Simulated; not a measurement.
# Calculated records

```json
{"subject": "As (honeycomb bilayer): band gap by G0W0 on HSE06", "lattice_ang": [[3.614, 0.0, -0.0], [-1.807, 3.1298, 0.0], [0.0, 0.0, 34.1]], "atoms": [["As", 0.3333, 0.6667, 0.4605], ["As", 0.6667, 0.3333, 0.4202], ["As", 0.3333, 0.6667, 0.5798], ["As", 1.0, 1.0, 0.5393]], "method": "G0W0 on HSE06, plane waves, PAW; PAW set soft_1 (and 1 further level or step)", "program": "unnamed code", "settings_of_one_run": "cutoff 420 eV, 6×6×1 k-mesh, PAW set soft 1, empty bands 264, screening cutoff 45 eV, screening contour deformation, QP bands (v2, c2), shift 2, turned 1", "cost": "2 runs, 10 min in all on 4 threads of Arm Neoverse V1, shared host (the runs of this entry)", "notes": "In doubt: masses and optical values from hybrid runs of this build are listed as unsure (in some of the runs), which bears on the screening that GW takes from such a start. Values taken over the cell’s volume include its vacuum. The structure was relaxed with PBE-D3(BJ). Limits: coarse mesh for a sheet; no spin-orbit coupling.", "results": {"hse06_gap_over_mesh_and_listed_points": "0.838 eV, from k = (0.067, 0.067, 0.000) to k = (0.350, 0.000, 0.000)", "g0w0_hse06_gap_over_5_of_7_irreducible_mesh_points": "1.385 eV, from k = (0.000, 0.167, 0.000) to k = (0.000, 0.333, 0.000)", "gw_settings": "6×6×1 mesh, 264 empty bands, screening to 45 eV, PAW set soft_1 files", "known_limits": "finite bands, screening cutoff and k mesh; no spin-orbit coupling in G0W0"}}
```

[Paths, hosts, dates, memory and timing lines, banners, echoed tables and standing remarks are left out of the program output.]

[Logs are printed without paths, hosts, clocks, repeated set-up lines and the standing remarks that a program may print on its own settings, such as how far it seeks lower states.]

[Runs of the session that timed out or met a known fault of the program may be left out.]

[Cells called generated may have been cut or substituted from an entry of the Crystallography Open Database or the Materials Project.]

[Hosts, paths, dates, database ids (printed as entryN), source tags and the programs' standing remarks are cut or masked in the printed files.]
